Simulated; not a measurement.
# KCl (001) on ZrN(001): work function and capacitance, part 3 of 5

Wanted: Δφ, ε and EOT of KCl (001) on ZrN(001).

Plane-wave DFT, LDA, built-in PAW.

So far, work function, upper face (eV): step 2 (the bare metal) 2.69; step 3 (18 atoms, units 1) 1.85.

## (6) Film on the metal, relaxed, 20 atoms, units 2

System of this step: 2 units of KCl (001) on ZrN(001). The cell holds 20 atoms: 8 Zr, 8 N, 2 K and 2 Cl. Cell: a = 4.448 Å, b = 4.448 Å, c = 31.086 Å, α = 90.0°, β = 90.0°, γ = 90.0°. Regions: metal, 16 atoms (8 Zr and 8 N); film, 4 atoms (2 K and 2 Cl). Vacuum lies along c.

The next thickness, treated alike, to see whether the work function has settled and what the added layers screen.

input.yaml reads:

```yaml
crystal:
  lattice:
    - [4.44770165, 0.0, 0.0]
    - [0.0, 4.44770165, 0.0]
    - [0.0, 0.0, 31.0864997486]
  atoms:
    - { symbol: Zr, position: [0.0, 0.5, 0.2895147435] }
    - { symbol: Zr, position: [0.5, 0.0, 0.2895147435] }
    - { symbol: "N", position: [0.0, 0.0, 0.2895147435] }
    - { symbol: "N", position: [0.5, 0.5, 0.2895147435] }
    - { symbol: Zr, position: [0.0, 0.0, 0.3649279701] }
    - { symbol: Zr, position: [0.5, 0.5, 0.3649279701] }
    - { symbol: "N", position: [0.0, 0.5, 0.3649279701] }
    - { symbol: "N", position: [0.5, 0.0, 0.3649279701] }
    - { symbol: Zr, position: [0.0, 0.5, 0.4403411967] }
    - { symbol: Zr, position: [0.5, 0.0, 0.4403411967] }
    - { symbol: "N", position: [0.0, 0.0, 0.4403411967] }
    - { symbol: "N", position: [0.5, 0.5, 0.4403411967] }
    - { symbol: Zr, position: [0.0, 0.0, 0.5157544232] }
    - { symbol: Zr, position: [0.5, 0.5, 0.5157544232] }
    - { symbol: "N", position: [0.0, 0.5, 0.5157544232] }
    - { symbol: "N", position: [0.5, 0.0, 0.5157544232] }
    - { symbol: K, position: [0.5, 0.5, 0.6093159378] }
    - { symbol: Cl, position: [0.0, 0.0, 0.6093159378] }
    - { symbol: K, position: [0.0, 0.0, 0.7104852565] }
    - { symbol: Cl, position: [0.5, 0.5, 0.7104852565] }
kpoints:
  mp_grid: { grid: [8, 8, 1] }
hamiltonian:
  xc: lda
scf:
  occupations: { method: fermi_dirac, width: 0.1 }
  convergence: { dr2_threshold: 1.0e-09 }
efield:
  axis: 3
  dipole_correction: true
  ramp_position: 0.97
  ramp_width: 0.06
relax:
  f_tol: 0.01
  max_steps: 90
  constraints: [{ sites: [0, 1, 2, 3, 4, 5, 6, 7] }]
output:
  dos: { projected: true, e_range: [-8, 6] }
  bader: true
  write_potential: true
  write_density: true
  volumetric_format: npy
  elf: true
```

Started as:

```console
> dft run input.yaml --threads 4 --pin off --max-ram 12288MiB --backend cpu --events-out ev --progress --plain --runs-dir out
```

Numbers of over 12 decimals in the logs are rounded to 6 here.

Log:

```text
[...]
Crystal: 20 atoms, lattice volume = 614.955 Å³
Basis set: ecut = 420 eV, 12119 PW (Γ)
Bands: 104, of which v1, the nominal top of the filled ones, is band 84 counted from 1 (83 counted from 0)
Symmetry: 8 space group operations
[...]
k-points: 15 of 64
[...]
SCF iter   1: F=—  HF=-40725.911438 eV  |F-HF|=—  |Δ(HF+E_count)|=         —  Δρ=6.01e-3  dr2=8.51e-1  ethr=1.77e-3  p=0.002 e·Å  D=6.80e-4 V/Å  ΔV_dip=-0.02 eV  dr2_dipole=5.27e-1  V_vac-E_F(+/−)=2.97/2.99 eV  ⟨swp⟩=10.3  Hψ=7512  notcnv=0  defer=3
[...]
SCF iter  16: F=-40725.786094 eV  HF=-40725.786094 eV  |F-HF|=4.51e-10  |Δ(HF+E_count)|=  7.28e-11  Δρ=8.38e-8  dr2=3.45e-10  ethr=1.00e-12  p=0.151 e·Å  D=4.44e-2 V/Å  ΔV_dip=-1.38 eV  dr2_dipole=1.85e-10  V_vac-E_F(+/−)=1.73/3.11 eV  ⟨swp⟩=8.0  Hψ=8366  notcnv=0
SCF 1 converged in 16 iterations: F = -40725.786094 eV  dr2 = 3.45e-10
[...]
relax step   1: F+E_penalty+E_count = -40725.78609392 eV  Δ(F+E_penalty+E_count) = +0.000e0 eV  max|allowed force component| = 3.277e0 eV/Å  Δτ_max = 0.0000 Å  (16 SCF iters, accepted)
[...]
SCF iter  10: F=-40726.202915 eV  HF=-40726.202915 eV  |F-HF|=4.66e-10  |Δ(HF+E_count)|=   1.11e-9  Δρ=2.32e-7  dr2=8.11e-10  ethr=1.00e-12  p=0.156 e·Å  D=4.59e-2 V/Å  ΔV_dip=-1.43 eV  dr2_dipole=3.62e-10  V_vac-E_F(+/−)=1.68/3.10 eV  ⟨swp⟩=11.3  Hψ=10172  notcnv=0
SCF 2 converged in 10 iterations: F = -40726.202915 eV  dr2 = 8.11e-10
[...]
relax step   2: F+E_penalty+E_count = -40726.20291537 eV  Δ(F+E_penalty+E_count) = -4.168e-1 eV  max|allowed force component| = 3.377e-1 eV/Å  Δτ_max = 0.1949 Å  (10 SCF iters, accepted)
[...]
SCF iter  13: F=-40726.291242 eV  HF=-40726.291242 eV  |F-HF|=2.98e-10  |Δ(HF+E_count)|=  2.26e-10  Δρ=1.10e-7  dr2=3.25e-10  ethr=1.00e-12  p=0.144 e·Å  D=4.23e-2 V/Å  ΔV_dip=-1.32 eV  dr2_dipole=2.66e-13  V_vac-E_F(+/−)=1.74/3.06 eV  ⟨swp⟩=9.8  Hψ=9219  notcnv=0
SCF 3 converged in 13 iterations: F = -40726.291242 eV  dr2 = 3.25e-10
relax step   3: F+E_penalty+E_count = -40726.29124219 eV  Δ(F+E_penalty+E_count) = -8.833e-2 eV  max|allowed force component| = 1.014e-1 eV/Å  Δτ_max = 0.1957 Å  (13 SCF iters, accepted)
[...]
relax step   4: F+E_penalty+E_count = -40726.29669486 eV  Δ(F+E_penalty+E_count) = -5.453e-3 eV  max|allowed force component| = 5.676e-2 eV/Å  Δτ_max = 0.0689 Å  (9 SCF iters, accepted)
[...]
relax step   5: F+E_penalty+E_count = -40726.29699213 eV  Δ(F+E_penalty+E_count) = -2.973e-4 eV  max|allowed force component| = 2.073e-2 eV/Å  Δτ_max = 0.0065 Å  (8 SCF iters, accepted)
SCF iter   1: F=—  HF=-40726.296928 eV  |F-HF|=—  |Δ(HF+E_count)|=         —  Δρ=6.17e-5  dr2=5.74e-5  ethr=1.00e-6  p=0.149 e·Å  D=4.39e-2 V/Å  ΔV_dip=-1.36 eV  dr2_dipole=1.44e-5  V_vac-E_F(+/−)=1.69/3.06 eV  ⟨swp⟩=2.1  Hψ=2725  notcnv=0  defer=1
[...]
SCF iter   6: F=-40726.297035 eV  HF=-40726.297035 eV  |F-HF|=4.15e-10  |Δ(HF+E_count)|=  3.93e-10  Δρ=2.77e-7  dr2=9.00e-10  ethr=1.00e-12  p=0.149 e·Å  D=4.39e-2 V/Å  ΔV_dip=-1.36 eV  dr2_dipole=4.91e-12  V_vac-E_F(+/−)=1.69/3.06 eV  ⟨swp⟩=9.1  Hψ=9933  notcnv=0
SCF 6 converged in 6 iterations: F = -40726.297035 eV  dr2 = 9.00e-10
relax step   6: F+E_penalty+E_count = -40726.29703540 eV  Δ(F+E_penalty+E_count) = -4.327e-5 eV  max|allowed force component| = 3.084e-3 eV/Å  Δτ_max = 0.0040 Å  (6 SCF iters, accepted)
[...]
SCF converged after 6 iterations
Free energy (F): -40726.297035 eV
[...]
Internal energy: -40726.050405 eV  (E = F + TS)
E sigma→0 (E₀):  -40726.173720 eV
Entropy (-TS):   -0.246630 eV (-12.332 meV/atom)
Fermi energy:    5.412766 eV
Dipole field:    D = 0.043883 V/Å  (p = 0.149135 e·Å, saw-weighted, corrected)
Work function:   Φ+ = 1.6946 eV   Φ− = 3.0589 eV
[...]
--- Forces (eV/Å), atoms counted from 1 ---
  atom   1  Zr     0.00000000     0.00000000     1.69174275
  atom   2  Zr     0.00000000     0.00000000     1.69174275
  atom   3  N     -0.00000000     0.00000000    -0.47948230
  atom   4  N     -0.00000000     0.00000000    -0.39218150
  atom   5  Zr    -0.00000000     0.00000000    -0.34097866
  atom   6  Zr    -0.00000000     0.00000000    -0.35381011
  atom   7  N      0.00000000     0.00000000    -0.90822906
  atom   8  N      0.00000000     0.00000000    -0.90822906
  atom   9  Zr     0.00000000     0.00000000     0.00041357
  atom  10  Zr     0.00000000     0.00000000     0.00041357
  atom  11  N     -0.00000000     0.00000000    -0.00009182
  atom  12  N     -0.00000000     0.00000000    -0.00056610
  atom  13  Zr    -0.00000000     0.00000000    -0.00109667
  atom  14  Zr     0.00000000     0.00000000     0.00308378
  atom  15  N      0.00000000     0.00000000    -0.00125339
  atom  16  N      0.00000000     0.00000000    -0.00125339
  atom  17  K      0.00000000     0.00000000    -0.00071489
  atom  18  Cl    -0.00000000     0.00000000     0.00028998
  atom  19  K      0.00000000     0.00000000    -0.00006539
  atom  20  Cl    -0.00000000     0.00000000    -0.00050723
  max |Σ_I F_I| component: 7.73e-4 eV/Å
--- Band table (eV; the first three rows and the last of 15) ---
  k-point 0: bands = [... 80 lower, 2.9626, 2.9626, 3.0839, 3.0839, 3.6292, 4.4679, 4.6640, 4.6640, ... 16 higher]
  k-point 1: bands = [... 80 lower, 2.9221, 3.1110, 3.2962, 3.5723, 4.2475, 4.7134, 4.8926, 4.9128, ... 16 higher]
  k-point 2: bands = [... 80 lower, 3.0536, 4.1156, 4.2558, 4.6384, 4.8581, 4.9956, 5.3223, 5.5022, ... 16 higher]
  k-point 14: bands = [... 80 lower, 6.1645, 6.6829, 6.6829, 7.2237, 7.2237, 7.3522, 7.6598, 7.6598, ... 16 higher]
--- Relaxed structure (6 steps of the walk, 6 accepted, 0 SCFs on fresh bases) ---
  F+E_penalty+E_count = -40726.29703540 eV   max|allowed force component| = 3.084e-3 eV/Å
  atoms:
    - { symbol: Zr, position: [0.0, 0.500000, 0.289515] }
    - { symbol: Zr, position: [0.500000, 0.0, 0.289515] }
    - { symbol: N, position: [0.0, 0.0, 0.289515] }
    - { symbol: N, position: [0.500000, 0.500000, 0.289515] }
    - { symbol: Zr, position: [0.0, 0.0, 0.364928] }
    - { symbol: Zr, position: [0.500000, 0.500000, 0.364928] }
    - { symbol: N, position: [0.0, 0.500000, 0.364928] }
    - { symbol: N, position: [0.500000, 0.0, 0.364928] }
    - { symbol: Zr, position: [0, 0.500000, 0.438379] }
    - { symbol: Zr, position: [0.500000, 0.0, 0.438379] }
    - { symbol: N, position: [0, 0.0, 0.439078] }
    - { symbol: N, position: [0.500000, 0.500000, 0.437684] }
    - { symbol: Zr, position: [0, 0.0, 0.511132] }
    - { symbol: Zr, position: [0.500000, 0.500000, 0.506689] }
    - { symbol: N, position: [0, 0.500000, 0.513048] }
    - { symbol: N, position: [0.500000, 0.0, 0.513048] }
    - { symbol: K, position: [0.500000, 0.500000, 0.609035] }
    - { symbol: Cl, position: [0, 0.0, 0.604106] }
    - { symbol: K, position: [0, 0.0, 0.701875] }
    - { symbol: Cl, position: [0.500000, 0.500000, 0.703878] }
--- Bader charges: 20 sites ---
  site symbol  charge [e]  shift [e]
     0     Zr      1.8282     0.0007
     1     Zr      1.8282     0.0007
     2      N     -1.8306     0.0006
     3      N     -1.8292     0.0006
     4     Zr      1.8264     0.0009
     5     Zr      1.8471     0.0009
     6      N     -1.8268     0.0009
     7      N     -1.8268     0.0009
     8     Zr      1.7812     0.0009
     9     Zr      1.7812     0.0009
    10      N     -1.8368     0.0009
    11      N     -1.8320     0.0007
    12     Zr      1.9268     0.0006
    13     Zr      1.7599     0.0005
    14      N     -1.7767     0.0007
    15      N     -1.7767     0.0007
    16      K      0.7877     0.0000
    17     Cl     -0.8173     0.0000
    18      K      0.8264     0.0000
    19     Cl     -0.8400     0.0000
  estimated error of the sums over rays = 5.6e-4 e
```

Run time: 3.6 min. Hardware: 4 threads of Arm Neoverse V2, shared host; peak memory 2.1 GiB; 14 min of CPU time.

The steps of the relaxation:

| step | energy less that of the first step (eV) | largest force component (eV/Å) |
| --- | --- | --- |
| 1 | 0.0000 | 3.2767 |
| 2 | -0.4168 | 0.3377 |
| 3 | -0.5051 | 0.1014 |
| 4 | -0.5106 | 0.0568 |
| 5 | -0.5109 | 0.0207 |
| 6 | -0.5109 | 0.0031 |

The run keeps the 8 symmetry operations that it works with, so distortions that break them were not tested.

The atoms that moved most (Å):

| atom | dx | dy | dz | length |
| --- | --- | --- | --- | --- |
| Zr14 | 0.000 | 0.000 | -0.282 | 0.282 |
| K19 | 0.000 | 0.000 | -0.268 | 0.268 |
| Cl20 | 0.000 | 0.000 | -0.205 | 0.205 |
| Cl18 | 0.000 | 0.000 | -0.162 | 0.162 |
| Zr13 | 0.000 | 0.000 | -0.144 | 0.144 |
| N15 | 0.000 | 0.000 | -0.084 | 0.084 |
| N16 | 0.000 | 0.000 | -0.084 | 0.084 |
| N12 | 0.000 | 0.000 | -0.083 | 0.083 |

Final coordinates:

```cif
data_structure
_symmetry_space_group_name_H-M 'P 1'
_symmetry_Int_Tables_number 1
_cell_length_a 4.4477
_cell_length_b 4.4477
_cell_length_c 31.0865
_cell_angle_alpha 90.000
_cell_angle_beta 90.000
_cell_angle_gamma 90.000
_cell_volume 614.95
loop_
_atom_site_label
_atom_site_type_symbol
_atom_site_fract_x
_atom_site_fract_y
_atom_site_fract_z
_atom_site_occupancy
Zr1 Zr 0.00000 0.50000 0.28951 1
Zr2 Zr 0.50000 0.00000 0.28951 1
N3 N 0.00000 0.00000 0.28951 1
N4 N 0.50000 0.50000 0.28951 1
Zr5 Zr 0.00000 0.00000 0.36493 1
Zr6 Zr 0.50000 0.50000 0.36493 1
N7 N 0.00000 0.50000 0.36493 1
N8 N 0.50000 0.00000 0.36493 1
Zr9 Zr 0.00000 0.50000 0.43838 1
Zr10 Zr 0.50000 0.00000 0.43838 1
N11 N 0.00000 0.00000 0.43908 1
N12 N 0.50000 0.50000 0.43768 1
Zr13 Zr 0.00000 0.00000 0.51113 1
Zr14 Zr 0.50000 0.50000 0.50669 1
N15 N 0.00000 0.50000 0.51305 1
N16 N 0.50000 0.00000 0.51305 1
K17 K 0.50000 0.50000 0.60904 1
Cl18 Cl 0.00000 0.00000 0.60411 1
K19 K 0.00000 0.00000 0.70187 1
Cl20 Cl 0.50000 0.50000 0.70388 1
```

This step gave:

```
energy at zero smearing        : -40726.1737 eV
work function, upper face      : 1.695 eV
work function, lower face      : 3.059 eV
dipole along the normal        : 0.1491 e·Å
step between the vacuum levels : -1.364 eV
```

The density of states has structure finer than the step of the table below, so its rows give means over 0.25 eV, whole bins alone (the curve runs from -8 to 2 eV). Peaks (eV: height): -6.110: 16.3, -5.230: 39.8, -4.420: 23.5, 1.720: 17.8.

The density of states by energy, zero at the Fermi level; means over each step:

| energy (eV) | density of states (states/eV a cell) |
| --- | --- |
| -7.75 | 0.0967 |
| -7.50 | 1.64 |
| -7.25 | 2.61 |
| -7.00 | 3.32 |
| -6.75 | 5.63 |
| -6.50 | 8.86 |
| -6.25 | 9.15 |
| -6.00 | 12.4 |
| -5.75 | 20.7 |
| -5.50 | 24.7 |
| -5.25 | 35.7 |
| -5.00 | 20.7 |
| -4.75 | 19.0 |
| -4.50 | 20.5 |
| -4.25 | 16.3 |
| -4.00 | 14.4 |
| -3.75 | 10.9 |
| -3.50 | 6.99 |
| -3.25 | 3.70 |
| -3.00 | 1.71 |
| -2.75 | 0.559 |
| -2.50 | 0.600 |
| -2.25 | 2.09 |
| -2.00 | 2.18 |
| -1.75 | 2.10 |
| -1.50 | 1.98 |
| -1.25 | 2.75 |
| -1.00 | 3.38 |
| -0.75 | 3.21 |
| -0.50 | 4.61 |
| -0.25 | 5.30 |
| 0.00 | 7.33 |
| 0.25 | 8.36 |
| 0.50 | 8.09 |
| 0.75 | 8.01 |
| 1.00 | 7.58 |
| 1.25 | 9.81 |
| 1.50 | 11.2 |
| 1.75 | 15.6 |

Projected DOS per atom over height of the atomic layer and energy from the Fermi level. Layers: Zr2N2 Zr2N2 Zr2N2 Zr2N2 KCl KCl from below.

Ten even steps from '0' (0.00 states/eV) to '9' (3.38 states/eV), each cell a mean:
```
211201
111100
100100
111100
111100
000000
000000
000000
000000
000000
000000
000100
210200
311400
432300
233229
133287
122151
011100
011000
000000
000000
```
Columns: height of the atomic layer (Å) from 9 to 21.9 (not evenly spaced); rows upwards: energy from the Fermi level (eV) from -7.95 to 1.95.

ELF in the ca plane at fractional y = 0.000, with atoms of Zr and N and Cl and K within 0.2 Å of it. It is the smooth field of the valence electrons, not physical close to the nuclei.

Values, 7 rows by 16 columns, each cell a mean:
```
0.63 0.47 0.64 0.42 0.66 0.46 0.64 0.50 0.53 0.74 0.74 0.35 0.82 0.69 0.05 0.00
0.30 0.22 0.33 0.20 0.37 0.21 0.33 0.24 0.28 0.77 0.59 0.11 0.52 0.26 0.01 0.00
0.52 0.53 0.70 0.36 0.67 0.35 0.69 0.66 0.11 0.24 0.16 0.01 0.02 0.01 0.00 0.00
0.53 0.55 0.49 0.47 0.47 0.47 0.51 0.66 0.14 0.03 0.02 0.01 0.01 0.01 0.00 0.00
0.40 0.44 0.62 0.27 0.57 0.27 0.61 0.55 0.13 0.43 0.29 0.02 0.08 0.03 0.00 0.00
0.43 0.26 0.43 0.25 0.52 0.28 0.42 0.26 0.38 0.83 0.67 0.18 0.72 0.42 0.01 0.00
0.59 0.50 0.55 0.46 0.52 0.50 0.55 0.55 0.57 0.63 0.74 0.38 0.77 0.74 0.06 0.00
```
Columns run along c (16.0 Å, from fractional 0.30 to 0.82 of the cell), rows up along a (4.4 Å). Atoms in or near the plane, at fractional coordinates: Zr at (0.36, 0.00), N at (0.36, 0.50), Zr at (0.44, 0.50), N at (0.44, 0.00), Zr at (0.51, 0.00), N at (0.51, 0.50), Cl at (0.60, 0.00), K at (0.70, 0.00).

Valence density in the ca plane at fractional y = 0.000, with atoms of Zr and N and Cl and K within 0.2 Å of it. It is the smooth field of the valence electrons, not physical close to the nuclei.

Ten even steps from '0' (0.0 e/Å³) to '9' (4.2 e/Å³), each cell a mean:
```
79961126741148983001232320002698400000000000
35520012320014541000123210000244100000000000
11100001100001110000011000000000000000000000
11110012320001210000000000000000000000000000
35521147851013541000000000000000000000000000
48741168883126862000000000000000000000000000
47631159972025752000000000000000000000000000
13310025531012321000000000000000000000000000
01100001110001110000000000000000000000000000
13210011110012320000112100000122000000000000
58841024531137862000233310001476300000000000
88872137852159794001330320002799510000000000
```
Columns run along c (16.0 Å, from fractional 0.35 to 0.86 of the cell), rows up along a (4.4 Å). Atoms in or near the plane, at fractional coordinates: Zr at (0.36, 0.00), N at (0.36, 0.50), Zr at (0.44, 0.50), N at (0.44, 0.00), Zr at (0.51, 0.00), N at (0.51, 0.50), Cl at (0.60, 0.00), K at (0.70, 0.00).

Electrostatic potential energy in the ca plane at fractional y = 0.000, with atoms of Zr and N and Cl and K within 0.2 Å of it. With pseudopotentials it is smooth inside the atoms' cores, unlike the true potential.

Ten even steps from '0' (-66 eV) to '9' (8 eV), each cell a mean:
```
10037972158840005899622379997423589999999999
53368997789874347899865689998655799999999999
87789998889988789999999999999888999999999999
98899876578999899999999999999999999999999999
74489841137996459999999999999999999999999999
40168720015883028999999999999999999999999999
52269730016884138999999999999999999999999999
87789863357998789999999999999999999999999999
98899987789998889999999999999999999999999999
75678998899986568999987899999877899999999999
31147985479852026899743489998534689999999999
10027861038730004898521269997322489999999999
```
Columns run along c (16.0 Å, from fractional 0.35 to 0.86 of the cell; values clipped at the 3rd and 97th percentile), rows up along a (4.4 Å). Atoms in or near the plane, at fractional coordinates: Zr at (0.36, 0.00), N at (0.36, 0.50), Zr at (0.44, 0.50), N at (0.44, 0.00), Zr at (0.51, 0.00), N at (0.51, 0.50), Cl at (0.60, 0.00), K at (0.70, 0.00).

The relaxation took 6 steps and lowered the energy by 0.51 eV; the largest force on the free atoms ends at 0.0031 eV/Å.

The work function is now 1.69 eV, -0.99 eV from the bare metal.

## (7) Atoms held, 20 atoms, units 2, field 0.1 V/Å

input.yaml reads:

```yaml
crystal:
  lattice:
    - [4.44770165, 0.0, 0.0]
    - [0.0, 4.44770165, 0.0]
    - [0.0, 0.0, 31.0864997486]
  atoms:
    - { symbol: Zr, position: [0.0, 0.5, 0.2895147435] }
    - { symbol: Zr, position: [0.5, 0.0, 0.2895147435] }
    - { symbol: "N", position: [0.0, 0.0, 0.2895147435] }
    - { symbol: "N", position: [0.5, 0.5, 0.2895147435] }
    - { symbol: Zr, position: [0.0, 0.0, 0.3649279701] }
    - { symbol: Zr, position: [0.5, 0.5, 0.3649279701] }
    - { symbol: "N", position: [0.0, 0.5, 0.3649279701] }
    - { symbol: "N", position: [0.5, 0.0, 0.3649279701] }
    - { symbol: Zr, position: [0.0, 0.5, 0.4383792355] }
    - { symbol: Zr, position: [0.5, 0.0, 0.4383792355] }
    - { symbol: "N", position: [0.0, 0.0, 0.4390783456] }
    - { symbol: "N", position: [0.5, 0.5, 0.4376841182] }
    - { symbol: Zr, position: [0.0, 0.0, 0.5111316759] }
    - { symbol: Zr, position: [0.5, 0.5, 0.5066885088] }
    - { symbol: "N", position: [0.0, 0.5, 0.513047975] }
    - { symbol: "N", position: [0.5, 0.0, 0.513047975] }
    - { symbol: K, position: [0.5, 0.5, 0.6090354046] }
    - { symbol: Cl, position: [0.0, 0.0, 0.6041060401] }
    - { symbol: K, position: [0.0, 0.0, 0.7018749991] }
    - { symbol: Cl, position: [0.5, 0.5, 0.7038775928] }
kpoints:
  mp_grid: { grid: [8, 8, 1] }
hamiltonian:
  xc: lda
scf:
  occupations: { method: fermi_dirac, width: 0.1 }
  convergence: { dr2_threshold: 1.0e-10 }
efield:
  axis: 3
  dipole_correction: true
  ramp_position: 0.97
  ramp_width: 0.06
  amplitude: 0.1
output:
  write_potential: true
  write_density: true
  volumetric_format: npy
```

Log:

```text
[...]
Crystal: 20 atoms, lattice volume = 614.955 Å³
Basis set: ecut = 420 eV, 12119 PW (Γ)
Bands: 104, of which v1, the nominal top of the filled ones, is band 84 counted from 1 (83 counted from 0)
Symmetry: 8 space group operations
[...]
k-points: 15 of 64
[...]
k-point 0: bands = [... 80 lower, 2.9227, 2.9227, 3.0421, 3.0421, 3.5883, 4.4259, 4.6235, 4.6235, ... 16 higher]
  k-point 1: bands = [... 80 lower, 2.8814, 3.0691, 3.2550, 3.5309, 4.2066, 4.6729, 4.8520, 4.8708, ... 16 higher]
  k-point 2: bands = [... 80 lower, 3.0128, 4.0735, 4.2143, 4.5971, 4.8174, 4.9542, 5.2814, 5.4453, ... 16 higher]
  k-point 14: bands = [... 80 lower, 6.1229, 6.6372, 6.6372, 7.2064, 7.2064, 7.3120, 7.6177, 7.6177, ... 16 higher]
[key lines of the parts left out:]
SCF converged after 22 iterations
Free energy (F): -40726.321462 eV
Fermi energy:    5.370225 eV
Dipole field:    D = 0.099427 V/Å  (p = 0.337897 e·Å, saw-weighted, corrected)
```

Elapsed: 96 s, on 4 threads; peak memory 2.1 GiB.

The dipole is 0.338 e·Å.

## (8) Atoms held, 20 atoms, units 2, field -0.1 V/Å

input.yaml, as its differences from that of step 7:

```diff
@@ -38,3 +38,3 @@
   ramp_width: 0.06
-  amplitude: 0.1
+  amplitude: -0.1
 output:
```

Log:

```text
[...]
Crystal: 20 atoms, lattice volume = 614.955 Å³
Basis set: ecut = 420 eV, 12119 PW (Γ)
Bands: 104, of which v1, the nominal top of the filled ones, is band 84 counted from 1 (83 counted from 0)
Symmetry: 8 space group operations
[...]
k-points: 15 of 64
[...]
k-point 0: bands = [... 80 lower, 2.9720, 2.9720, 3.0956, 3.0956, 3.6397, 4.4794, 4.6743, 4.6743, ... 16 higher]
  k-point 1: bands = [... 80 lower, 2.9325, 3.1224, 3.3072, 3.5833, 4.2580, 4.7237, 4.9029, 4.9244, ... 16 higher]
  k-point 2: bands = [... 80 lower, 3.0642, 4.1271, 4.2671, 4.6493, 4.8684, 5.0067, 5.3328, 5.5294, ... 16 higher]
  k-point 14: bands = [... 80 lower, 6.1786, 6.6990, 6.6990, 7.2359, 7.2359, 7.3638, 7.6718, 7.6718, ... 16 higher]
[key lines of the parts left out:]
SCF converged after 26 iterations
Free energy (F): -40726.291965 eV
Fermi energy:    5.424901 eV
Dipole field:    D = -0.014609 V/Å  (p = -0.049649 e·Å, saw-weighted, corrected)
```

Wall time 1.8 min (4 threads); peak memory 2.1 GiB.

The dipole is -0.0496 e·Å.

(Part 3 of 5 ends here.)

[Logs are printed without paths, hosts, clocks, repeated set-up lines and the standing remarks that a program may print on its own settings, such as how far it seeks lower states.]

[Hosts, paths, dates, database ids (printed as entryN), source tags and the programs' standing remarks are cut or masked in the printed files.]

[Maps of the electrostatic potential energy from the program leave out the sawtooth potential of an applied field or a dipole correction, so their vacuum need not be flat; planar profiles and work functions include it.]
